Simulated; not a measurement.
# Offsets and T(E) for GaN/AlN, part 4 of 6

Wanted: offsets, T(E) and decay with thickness for GaN/AlN. The lead is GaN zinc blende(001) and the layer set into it AlN zinc blende(001), on a common net of side 3.217 Å (+0.0 % and +3.4 % against typed lattice constants near PBE's). Layer spacings come from each crystal relaxed along the normal on that net, and the joins take bond lengths estimated from both crystals. The first steps treat the bulk crystals alone. A measured valence offset exists (0.60 eV, GaN higher) and is compared at the end.

PBE DFT, plane waves, PAW files (the session's first sound run).

So far, slowest decay in the lead, at its filling level (Å⁻¹): step 6 (T(E) of the stack, stack GaN 16 / AlN 2, barrier thickness …) 0.120.

**10. Transmission through the layer, stack GaN 16 / AlN 10, barrier thickness 10.63 Å**

Level of this step: PBE DFT, plane waves, PAW files; ballistic transmission by layer matching, the first crystal as both leads.

System of this step: GaN (16) / AlN (10). The cell holds 26 atoms: 8 Ga, 13 N and 5 Al. Its edges and angles: a = 3.217 Å, b = 3.217 Å, c = 28.864 Å, α = 86.8°, β = 86.8°, γ = 90.0°. Regions: 0: GaN, 16 atoms (8 Ga and 8 N); 1: AlN, 10 atoms (5 Al and 5 N). The structure's axis is c.

A thicker layer on the same net, with the same lead.

input.yaml reads:

```yaml
crystal:
  lattice:
    - [3.2173358544, 0.0, 0.0]
    - [0.0, 3.2173358544, 0.0]
    - [1.6086679272, 1.6086679272, 28.7741022624]
  atoms:
    - { symbol: Ga, position: [0.0, 0.0, 0.0] }
    - { symbol: "N", position: [0.4802474121, -0.0197525879, 0.0395051758] }
    - { symbol: Ga, position: [0.4604948242, 0.4604948242, 0.0790103517] }
    - { symbol: "N", position: [-0.0592577638, 0.4407422362, 0.1185155275] }
    - { symbol: Ga, position: [-0.0790103517, -0.0790103517, 0.1580207034] }
    - { symbol: "N", position: [0.4012370604, -0.0987629396, 0.1975258792] }
    - { symbol: Ga, position: [0.3814844725, 0.3814844725, 0.2370310551] }
    - { symbol: "N", position: [-0.1382681155, 0.3617318845, 0.2765362309] }
    - { symbol: Ga, position: [-0.1580207034, -0.1580207034, 0.3160414067] }
    - { symbol: "N", position: [0.3222267087, -0.1777732913, 0.3555465826] }
    - { symbol: Ga, position: [0.3024741208, 0.3024741208, 0.3950517584] }
    - { symbol: "N", position: [-0.2172784671, 0.2827215329, 0.4345569343] }
    - { symbol: Ga, position: [-0.2370310551, -0.2370310551, 0.4740621101] }
    - { symbol: "N", position: [0.243216357, -0.256783643, 0.513567286] }
    - { symbol: Ga, position: [0.2234637691, 0.2234637691, 0.5530724618] }
    - { symbol: "N", position: [-0.2962888188, 0.2037111812, 0.5925776376] }
    - { symbol: Al, position: [-0.3152159754, -0.3152159754, 0.6304319508] }
    - { symbol: "N", position: [0.1663897303, -0.3336102697, 0.6672205395] }
    - { symbol: Al, position: [0.1479954359, 0.1479954359, 0.7040091282] }
    - { symbol: "N", position: [-0.3703988584, 0.1296011416, 0.7407977169] }
    - { symbol: Al, position: [-0.3887931528, -0.3887931528, 0.7775863056] }
    - { symbol: "N", position: [0.0928125529, -0.4071874471, 0.8143748943] }
    - { symbol: Al, position: [0.0744182585, 0.0744182585, 0.851163483] }
    - { symbol: "N", position: [-0.4439760358, 0.0560239642, 0.8879520717] }
    - { symbol: Al, position: [-0.4623703302, -0.4623703302, 0.9247406604] }
    - { symbol: "N", position: [0.0192353754, -0.4807646246, 0.9615292491] }
kpoints:
  mp_grid: { grid: [8, 8, 1] }
scf:
  occupations: { method: fixed }
  max_iter: 120
hamiltonian:
  xc: pbe
output:
  eigenvalues: true
  transmission:
    leads: [[7, 9]]
    kpoints: [[0.0, 0.0]]
    e_range: [-1.5, 3.5]
    de: 0.06
  write_potential: true
  write_density: true
  volumetric_format: npy
```

On the command line:

```
> dft run input.yaml --threads 8 --pin off --max-ram 20480MiB --backend cpu --events-out ev --progress --plain --runs-dir out
```

Numbers of over 12 decimals in the logs are rounded to 6 here.

The log of the run:

```text
[...]
Crystal: 26 atoms, lattice volume = 297.848 Å³
Basis set: ecut = 420 eV, 5837 PW (Γ)
Bands: 118, of which v1, the nominal top of the filled ones, is band 92 counted from 1 (91 counted from 0)
Symmetry: 1 space group operations
k-points: 34 of 64 (time reversal used)
[...]
k-point 33: bands = [... 88 lower, 6.0076, 6.0181, 6.0344, 6.0478, 11.3706, 11.4257, 11.9160, 12.1395, ... 22 higher]
--- Transmission ---
  basis      : 89 plane waves across, 37 finite elements along
  points     : 1, as listed
[...]
channels       : 0.000000e0 a spin
[...]
slowest decay  : 0.1184 /Å at (0.0000, 0.0000)
  junction   : crystal 0 to crystal 0, 9.04 to 35.54 Å
    transmission   : 0.000000e0 a spin
[...]
[key lines of the parts left out:]
SCF converged after 7 iterations
Free energy (F): -37964.123270 eV
Fermi energy:    8.468686 eV
```

It took 20 s on 8 threads of Arm Neoverse V2, shared host; peak memory 2 GiB; 2.6 min of CPU time.

One spin. The transmission, mean over the listed wavevectors by energy, zero at the highest filled level on the SCF mesh:

energy (eV), transmission, mean over the listed wavevectors and a bar:
```
    -1.50       2.56 #############################
    -1.38       2.27 ##########################
    -1.26       2.25 #########################
    -1.14       2.67 ##############################
    -1.08       2.26 #########################
    -0.96       0.79 #########
    -0.84       0.41 #####
    -0.72       0.28 ###
    -0.54       0.18 ##
    -0.42       0.14 ##
    -0.30       0.11 #
    -0.18       0.08 #
     0.00       0.03 
     0.12       0.00 
     0.24       0.00 
     0.36       0.00 
     0.54       0.00 
     0.66       0.00 
     0.78       0.00 
     0.90       0.00 
     1.08       0.00 
     1.20       0.00 
     1.32       0.00 
     1.44       0.00 
     1.62       0.00 
     1.74       0.01 
     1.86       0.02 
     1.98       0.03 
     2.16       0.05 #
     2.28       0.07 #
     2.40       0.09 #
     2.52       0.11 #
     2.70       0.25 ###
     2.82       0.26 ###
     2.94       0.32 ####
     3.06       0.41 #####
     3.24       0.61 #######
     3.36       0.62 #######
     3.48       1.10 ############
```

At the listed wavevectors the lead's channels close after +0.06 eV and open again at +1.62 eV (grid energies). At +1.82 eV, 0.2 eV over the upper of these grid energies, the mean transmission is 0.019, and at -0.14 eV it is 0.073. In the worse lead the potential repeats within 1.5 meV, which the program lets pass.

**11. T(E) of the stack, stack GaN 16 / AlN 12, barrier thickness 12.75 Å**

System of this step: GaN (16) / AlN (12). The cell holds 28 atoms: 8 Ga, 14 N and 6 Al. Its edges and angles: a = 3.217 Å, b = 3.217 Å, c = 30.891 Å, α = 90.0°, β = 90.0°, γ = 90.0°. Regions: 0: GaN, 16 atoms (8 Ga and 8 N); 1: AlN, 12 atoms (6 Al and 6 N). The structure's axis is c.

A thicker layer on the same net, with the same lead.

input.yaml reads:

```yaml
crystal:
  lattice:
    - [3.2173358544, 0.0, 0.0]
    - [0.0, 3.2173358544, 0.0]
    - [0.0, 0.0, 30.8912194891]
  atoms:
    - { symbol: Ga, position: [0.0, 0.0, 0.0] }
    - { symbol: "N", position: [0.5, 0.0, 0.0367977046] }
    - { symbol: Ga, position: [0.5, 0.5, 0.0735954092] }
    - { symbol: "N", position: [0.0, 0.5, 0.1103931138] }
    - { symbol: Ga, position: [0.0, 0.0, 0.1471908184] }
    - { symbol: "N", position: [0.5, 0.0, 0.183988523] }
    - { symbol: Ga, position: [0.5, 0.5, 0.2207862276] }
    - { symbol: "N", position: [0.0, 0.5, 0.2575839322] }
    - { symbol: Ga, position: [0.0, 0.0, 0.2943816368] }
    - { symbol: "N", position: [0.5, 0.0, 0.3311793414] }
    - { symbol: Ga, position: [0.5, 0.5, 0.367977046] }
    - { symbol: "N", position: [0.0, 0.5, 0.4047747506] }
    - { symbol: Ga, position: [0.0, 0.0, 0.4415724552] }
    - { symbol: "N", position: [0.5, 0.0, 0.4783701598] }
    - { symbol: Ga, position: [0.5, 0.5, 0.5151678644] }
    - { symbol: "N", position: [0.0, 0.5, 0.5519655691] }
    - { symbol: Al, position: [0.0, 0.0, 0.5872255522] }
    - { symbol: "N", position: [0.5, 0.0, 0.6214928498] }
    - { symbol: Al, position: [0.5, 0.5, 0.6557601475] }
    - { symbol: "N", position: [0.0, 0.5, 0.6900274452] }
    - { symbol: Al, position: [0.0, 0.0, 0.7242947428] }
    - { symbol: "N", position: [0.5, 0.0, 0.7585620405] }
    - { symbol: Al, position: [0.5, 0.5, 0.7928293381] }
    - { symbol: "N", position: [0.0, 0.5, 0.8270966358] }
    - { symbol: Al, position: [0.0, 0.0, 0.8613639335] }
    - { symbol: "N", position: [0.5, 0.0, 0.8956312311] }
    - { symbol: Al, position: [0.5, 0.5, 0.9298985288] }
    - { symbol: "N", position: [0.0, 0.5, 0.9641658264] }
kpoints:
  mp_grid: { grid: [8, 8, 1] }
scf:
  occupations: { method: fixed }
  max_iter: 120
hamiltonian:
  xc: pbe
output:
  eigenvalues: true
  transmission:
    leads: [[7, 9]]
    kpoints: [[0.0, 0.0]]
    e_range: [-1.5, 3.5]
    de: 0.06
  write_potential: true
  write_density: true
  volumetric_format: npy
```

The log of the run:

```text
[...]
Crystal: 28 atoms, lattice volume = 319.763 Å³
Basis set: ecut = 420 eV, 6223 PW (Γ)
Bands: 124, of which v1, the nominal top of the filled ones, is band 96 counted from 1 (95 counted from 0)
Symmetry: 4 space group operations
[...]
k-points: 25 of 64
[...]
k-point 24: bands = [... 92 lower, 5.9616, 5.9659, 5.9676, 5.9873, 11.2144, 11.2938, 11.8787, 11.9388, ... 24 higher]
--- Transmission ---
  basis      : 89 plane waves across, 39 finite elements along
  points     : 1, as listed
[...]
channels       : 0.000000e0 a spin
[...]
slowest decay  : 0.1184 /Å at (0.0000, 0.0000)
  junction   : crystal 0 to crystal 0, 9.04 to 37.65 Å
    transmission   : 0.000000e0 a spin
[...]
[key lines of the parts left out:]
SCF converged after 7 iterations
Free energy (F): -38888.297669 eV
Fermi energy:    8.387465 eV
```

It took 17 s on 8 threads; peak memory 2 GiB.

At the listed wavevectors the lead's channels close after +0.06 eV and open again at +1.62 eV (grid energies). At +1.82 eV, 0.2 eV over the upper of these grid energies, the mean transmission is 0.0076, and at -0.14 eV it is 0.035. In the worse lead the potential repeats within 1.5 meV, which the program lets pass.

**12. T(E) of the stack, stack GaN 16 / AlN 14, barrier thickness 14.87 Å**

System of this step: GaN (16) / AlN (14). The cell holds 30 atoms: 8 Ga, 15 N and 7 Al. Its edges and angles: a = 3.217 Å, b = 3.217 Å, c = 33.087 Å, α = 87.2°, β = 87.2°, γ = 90.0°. Regions: 0: GaN, 16 atoms (8 Ga and 8 N); 1: AlN, 14 atoms (7 Al and 7 N). The structure's axis is c.

A thicker layer on the same net, with the same lead.

input.yaml reads:

```yaml
crystal:
  lattice:
    - [3.2173358544, 0.0, 0.0]
    - [0.0, 3.2173358544, 0.0]
    - [1.6086679272, 1.6086679272, 33.0083367159]
  atoms:
    - { symbol: Ga, position: [0.0, 0.0, 0.0] }
    - { symbol: "N", position: [0.4827812292, -0.0172187708, 0.0344375416] }
    - { symbol: Ga, position: [0.4655624584, 0.4655624584, 0.0688750832] }
    - { symbol: "N", position: [-0.0516563124, 0.4483436876, 0.1033126249] }
    - { symbol: Ga, position: [-0.0688750832, -0.0688750832, 0.1377501665] }
    - { symbol: "N", position: [0.4139061459, -0.0860938541, 0.1721877081] }
    - { symbol: Ga, position: [0.3966873751, 0.3966873751, 0.2066252497] }
    - { symbol: "N", position: [-0.1205313957, 0.3794686043, 0.2410627914] }
    - { symbol: Ga, position: [-0.1377501665, -0.1377501665, 0.275500333] }
    - { symbol: "N", position: [0.3450310627, -0.1549689373, 0.3099378746] }
    - { symbol: Ga, position: [0.3278122919, 0.3278122919, 0.3443754162] }
    - { symbol: "N", position: [-0.1894064789, 0.3105935211, 0.3788129579] }
    - { symbol: Ga, position: [-0.2066252497, -0.2066252497, 0.4132504995] }
    - { symbol: "N", position: [0.2761559794, -0.2238440206, 0.4476880411] }
    - { symbol: Ga, position: [0.2589372086, 0.2589372086, 0.4821255827] }
    - { symbol: "N", position: [-0.2582815622, 0.2417184378, 0.5165631244] }
    - { symbol: Al, position: [-0.2747807861, -0.2747807861, 0.5495615722] }
    - { symbol: "N", position: [0.2091844978, -0.2908155022, 0.5816310043] }
    - { symbol: Al, position: [0.1931497818, 0.1931497818, 0.6137004364] }
    - { symbol: "N", position: [-0.3228849343, 0.1771150657, 0.6457698685] }
    - { symbol: Al, position: [-0.3389196503, -0.3389196503, 0.6778393006] }
    - { symbol: "N", position: [0.1450456336, -0.3549543664, 0.7099087328] }
    - { symbol: Al, position: [0.1290109176, 0.1290109176, 0.7419781649] }
    - { symbol: "N", position: [-0.3870237985, 0.1129762015, 0.774047597] }
    - { symbol: Al, position: [-0.4030585145, -0.4030585145, 0.8061170291] }
    - { symbol: "N", position: [0.0809067694, -0.4190932306, 0.8381864612] }
    - { symbol: Al, position: [0.0648720533, 0.0648720533, 0.8702558933] }
    - { symbol: "N", position: [-0.4511626627, 0.0488373373, 0.9023253254] }
    - { symbol: Al, position: [-0.4671973788, -0.4671973788, 0.9343947575] }
    - { symbol: "N", position: [0.0167679052, -0.4832320948, 0.9664641896] }
kpoints:
  mp_grid: { grid: [8, 8, 1] }
scf:
  occupations: { method: fixed }
  max_iter: 120
hamiltonian:
  xc: pbe
output:
  eigenvalues: true
  transmission:
    leads: [[7, 9]]
    kpoints: [[0.0, 0.0]]
    e_range: [-1.5, 3.5]
    de: 0.06
  write_potential: true
  write_density: true
  volumetric_format: npy
```

The log of the run:

```text
[...]
Crystal: 30 atoms, lattice volume = 341.678 Å³
Basis set: ecut = 420 eV, 6659 PW (Γ)
Bands: 130, of which v1, the nominal top of the filled ones, is band 100 counted from 1 (99 counted from 0)
Symmetry: 1 space group operations
k-points: 34 of 64 (time reversal used)
[...]
k-point 33: bands = [... 96 lower, 5.8889, 5.9015, 5.9057, 5.9189, 11.1278, 11.1610, 11.6136, 11.7267, ... 26 higher]
--- Transmission ---
  basis      : 89 plane waves across, 44 finite elements along
  points     : 1, as listed
[...]
channels       : 0.000000e0 a spin
[...]
slowest decay  : 0.1184 /Å at (0.0000, 0.0000)
  junction   : crystal 0 to crystal 0, 9.04 to 39.77 Å
    transmission   : 0.000000e0 a spin
[...]
[key lines of the parts left out:]
SCF converged after 7 iterations
Free energy (F): -39812.472703 eV
Fermi energy:    8.316956 eV
```

Wall time 27 s (8 threads); peak memory 2.5 GiB; 3.5 min of CPU time.

One spin. Transmission, mean over the listed wavevectors against energy, zero at the highest filled level on the SCF mesh:

| energy (eV) | transmission, mean over the listed wavevectors |
| --- | --- |
| -1.50 | 2.14 |
| -1.32 | 2.75 |
| -1.14 | 1.95 |
| -1.02 | 2.85 |
| -0.96 | 1.16 |
| -0.84 | 0.380 |
| -0.66 | 0.139 |
| -0.48 | 0.0620 |
| -0.30 | 0.0313 |
| -0.12 | 0.0152 |
| 0.00 | 0.00666 |
| 0.06 | 0.00185 |
| 0.24 | 0 |
| 0.36 | 0 |
| 0.54 | 0 |
| 0.72 | 0 |
| 0.90 | 0 |
| 1.08 | 0 |
| 1.26 | 0 |
| 1.44 | 0 |
| 1.62 | 1.2e-5 |
| 1.74 | 0.00161 |
| 1.92 | 0.00438 |
| 2.10 | 0.00828 |
| 2.28 | 0.0144 |
| 2.46 | 0.0215 |
| 2.64 | 0.0648 |
| 2.82 | 0.121 |
| 2.94 | 0.201 |
| 3.12 | 0.454 |
| 3.30 | 0.833 |
| 3.48 | 1.76 |

At the listed wavevectors the lead's channels close after +0.06 eV and open again at +1.62 eV (grid energies). At +1.82 eV, 0.2 eV over the upper of these grid energies, the mean transmission is 0.0028, and at -0.14 eV it is 0.017. In the worse lead the potential repeats within 1.4 meV, which the program lets pass.

**13. T(E) of the stack, stack GaN 16 / AlN 16, barrier thickness 16.99 Å**

System of this step: GaN (16) / AlN (16). The cell holds 32 atoms: 8 Ga, 16 N and 8 Al. Its edges and angles: a = 3.217 Å, b = 3.217 Å, c = 35.125 Å, α = 90.0°, β = 90.0°, γ = 90.0°. Regions: 0: GaN, 16 atoms (8 Ga and 8 N); 1: AlN, 16 atoms (8 Al and 8 N). The structure's axis is c.

A thicker layer on the same net, with the same lead.

input.yaml reads:

```yaml
crystal:
  lattice:
    - [3.2173358544, 0.0, 0.0]
    - [0.0, 3.2173358544, 0.0]
    - [0.0, 0.0, 35.1254539426]
  atoms:
    - { symbol: Ga, position: [0.0, 0.0, 0.0] }
    - { symbol: "N", position: [0.5, 0.0, 0.032361887] }
    - { symbol: Ga, position: [0.5, 0.5, 0.0647237739] }
    - { symbol: "N", position: [0.0, 0.5, 0.0970856609] }
    - { symbol: Ga, position: [0.0, 0.0, 0.1294475478] }
    - { symbol: "N", position: [0.5, 0.0, 0.1618094348] }
    - { symbol: Ga, position: [0.5, 0.5, 0.1941713217] }
    - { symbol: "N", position: [0.0, 0.5, 0.2265332087] }
    - { symbol: Ga, position: [0.0, 0.0, 0.2588950956] }
    - { symbol: "N", position: [0.5, 0.0, 0.2912569826] }
    - { symbol: Ga, position: [0.5, 0.5, 0.3236188695] }
    - { symbol: "N", position: [0.0, 0.5, 0.3559807565] }
    - { symbol: Ga, position: [0.0, 0.0, 0.3883426434] }
    - { symbol: "N", position: [0.5, 0.0, 0.4207045304] }
    - { symbol: Ga, position: [0.5, 0.5, 0.4530664173] }
    - { symbol: "N", position: [0.0, 0.5, 0.4854283043] }
    - { symbol: Al, position: [0.0, 0.0, 0.516437836] }
    - { symbol: "N", position: [0.5, 0.0, 0.5465743465] }
    - { symbol: Al, position: [0.5, 0.5, 0.5767108571] }
    - { symbol: "N", position: [0.0, 0.5, 0.6068473676] }
    - { symbol: Al, position: [0.0, 0.0, 0.6369838782] }
    - { symbol: "N", position: [0.5, 0.0, 0.6671203887] }
    - { symbol: Al, position: [0.5, 0.5, 0.6972568993] }
    - { symbol: "N", position: [0.0, 0.5, 0.7273934098] }
    - { symbol: Al, position: [0.0, 0.0, 0.7575299204] }
    - { symbol: "N", position: [0.5, 0.0, 0.7876664309] }
    - { symbol: Al, position: [0.5, 0.5, 0.8178029415] }
    - { symbol: "N", position: [0.0, 0.5, 0.847939452] }
    - { symbol: Al, position: [0.0, 0.0, 0.8780759626] }
    - { symbol: "N", position: [0.5, 0.0, 0.9082124731] }
    - { symbol: Al, position: [0.5, 0.5, 0.9383489837] }
    - { symbol: "N", position: [0.0, 0.5, 0.9684854942] }
kpoints:
  mp_grid: { grid: [8, 8, 1] }
scf:
  occupations: { method: fixed }
  max_iter: 120
hamiltonian:
  xc: pbe
output:
  eigenvalues: true
  dos: { projected: true, e_range: [-5, 7], de: 0.05 }
  transmission:
    leads: [[7, 9]]
    kpoints: [[0.0, 0.0]]
    e_range: [-1.5, 3.5]
    de: 0.06
  write_potential: true
  write_density: true
  volumetric_format: npy
checkpoint:
  write: b16.run
  compress: false
  write_wavefunctions: false
```

The log of the run:

```text
[...]
Crystal: 32 atoms, lattice volume = 363.592 Å³
Basis set: ecut = 420 eV, 7101 PW (Γ)
Bands: 136, of which v1, the nominal top of the filled ones, is band 104 counted from 1 (103 counted from 0)
Symmetry: 4 space group operations
[...]
k-points: 25 of 64
[...]
k-point 24: bands = [... 100 lower, 5.8487, 5.8520, 5.8561, 5.8719, 11.0194, 11.0726, 11.5039, 11.5911, ... 28 higher]
--- Transmission ---
  basis      : 89 plane waves across, 45 finite elements along
  points     : 1, as listed
[...]
channels       : 0.000000e0 a spin
[...]
slowest decay  : 0.1184 /Å at (0.0000, 0.0000)
  junction   : crystal 0 to crystal 0, 9.04 to 41.89 Å
    transmission   : 0.000000e0 a spin
[...]
[key lines of the parts left out:]
SCF converged after 7 iterations
Free energy (F): -40736.647289 eV
Fermi energy:    8.254792 eV
```

The job ended after 24 s (8 threads; peak memory 2.5 GiB).

One spin. The transmission, mean over the listed wavevectors by energy, zero at the highest filled level on the SCF mesh:

```csv
energy (eV),"transmission, mean over the listed wavevectors"
-1.380,1.99
-1.260,2.65
-1.200,2.40
-1.020,2.38
-0.780,0.271
-0.600,0.0770
-0.420,0.0289
-0.180,0.00963
0.000,0.00292
0.180,0
0.420,0
0.600,0
0.780,0
1.020,0
1.200,0
1.380,0
1.620,4.0e-6
1.800,9.8e-4
1.980,0.00237
2.220,0.00605
2.400,0.0136
2.580,0.0193
2.820,0.0767
3.000,0.256
3.180,0.716
3.300,0.989
3.420,0.683
```

At the listed wavevectors the lead's channels close after +0.06 eV and open again at +1.62 eV (grid energies). At +1.82 eV, 0.2 eV over the upper of these grid energies, the mean transmission is 0.0011, and at -0.14 eV it is 0.0080. In the worse lead the potential repeats within 1.3 meV, which the program lets pass.

**14. Side by side**

Times are for 8 threads of Arm Neoverse V2, shared host. Results by setting:

```csv
no.,barrier thickness (Å),potential step in the lower lead (meV),time,memory (GiB)
1,2.17,1.6,9.9 s,1.3
2,4.28,1.9,9.3 s,1.3
3,6.4,1.7,15 s,1.6
4,8.52,1.6,13 s,1.7
5,10.63,1.5,20 s,2.0
6,12.75,1.5,17 s,2.0
7,14.87,1.4,27 s,2.5
8,16.99,1.3,24 s,2.5
```

The runs together. Table of transmission, mean over the listed wavevectors by energy, zero at the highest filled level on the SCF mesh:

| energy (eV) | 2.17 | 4.28 | 8.52 | 10.63 | 14.87 | 16.99 |
| --- | --- | --- | --- | --- | --- | --- |
| -1.380 | 2.26 | 2.00 | 2.45 | 2.27 | 2.65 | 1.99 |
| -1.260 | 2.23 | 1.80 | 2.66 | 2.25 | 2.41 | 2.65 |
| -1.200 | 2.21 | 1.70 | 2.52 | 2.44 | 2.06 | 2.40 |
| -1.140 | 2.20 | 1.60 | 2.07 | 2.67 | 1.95 | 1.86 |
| -1.020 | 2.16 | 1.43 | 1.09 | 1.34 | 2.85 | 2.38 |
| -0.780 | 2.06 | 1.15 | 0.442 | 0.332 | 0.264 | 0.271 |
| -0.600 | 1.96 | 0.984 | 0.313 | 0.206 | 0.104 | 0.0770 |
| -0.420 | 1.81 | 0.845 | 0.242 | 0.140 | 0.0489 | 0.0289 |
| -0.180 | 1.47 | 0.660 | 0.166 | 0.0823 | 0.0198 | 0.00963 |
| 0.000 | 0.831 | 0.393 | 0.0788 | 0.0345 | 0.00666 | 0.00292 |
| 0.180 | 0 | 0 | 0 | 0 | 0 | 0 |
| 0.420 | 0 | 0 | 0 | 0 | 0 | 0 |
| 0.600 | 0 | 0 | 0 | 0 | 0 | 0 |
| 0.780 | 0 | 0 | 0 | 0 | 0 | 0 |
| 1.020 | 0 | 0 | 0 | 0 | 0 | 0 |
| 1.200 | 0 | 0 | 0 | 0 | 0 | 0 |
| 1.380 | 0 | 0 | 0 | 0 | 0 | 0 |
| 1.620 | 0.228 | 0.0203 | 4.7e-4 | 1.0e-4 | 1.2e-5 | 4.0e-6 |
| 1.800 | 0.702 | 0.318 | 0.0469 | 0.0169 | 0.00246 | 9.8e-4 |
| 1.980 | 0.798 | 0.455 | 0.0883 | 0.0340 | 0.00551 | 0.00237 |
| 2.220 | 0.849 | 0.561 | 0.146 | 0.0618 | 0.0120 | 0.00605 |
| 2.400 | 0.870 | 0.616 | 0.196 | 0.0896 | 0.0199 | 0.0136 |
| 2.580 | 0.884 | 0.661 | 0.258 | 0.114 | 0.0634 | 0.0193 |
| 2.820 | 0.893 | 0.711 | 0.342 | 0.258 | 0.121 | 0.0767 |
| 2.880 | 0.894 | 0.723 | 0.377 | 0.287 | 0.155 | 0.107 |
| 3.000 | 0.891 | 0.743 | 0.444 | 0.365 | 0.262 | 0.256 |
| 3.180 | 0.841 | 0.775 | 0.553 | 0.532 | 0.576 | 0.716 |
| 3.420 | 1.12 | 0.820 | 0.289 | 0.734 | 0.983 | 0.683 |

[end of part 4 of 6]

[Logs are printed without paths, hosts, clocks, repeated set-up lines and the standing remarks that a program may print on its own settings, such as how far it seeks lower states.]

[Hosts, paths, dates, database ids (printed as entryN), source tags and the programs' standing remarks are cut or masked in the printed files.]
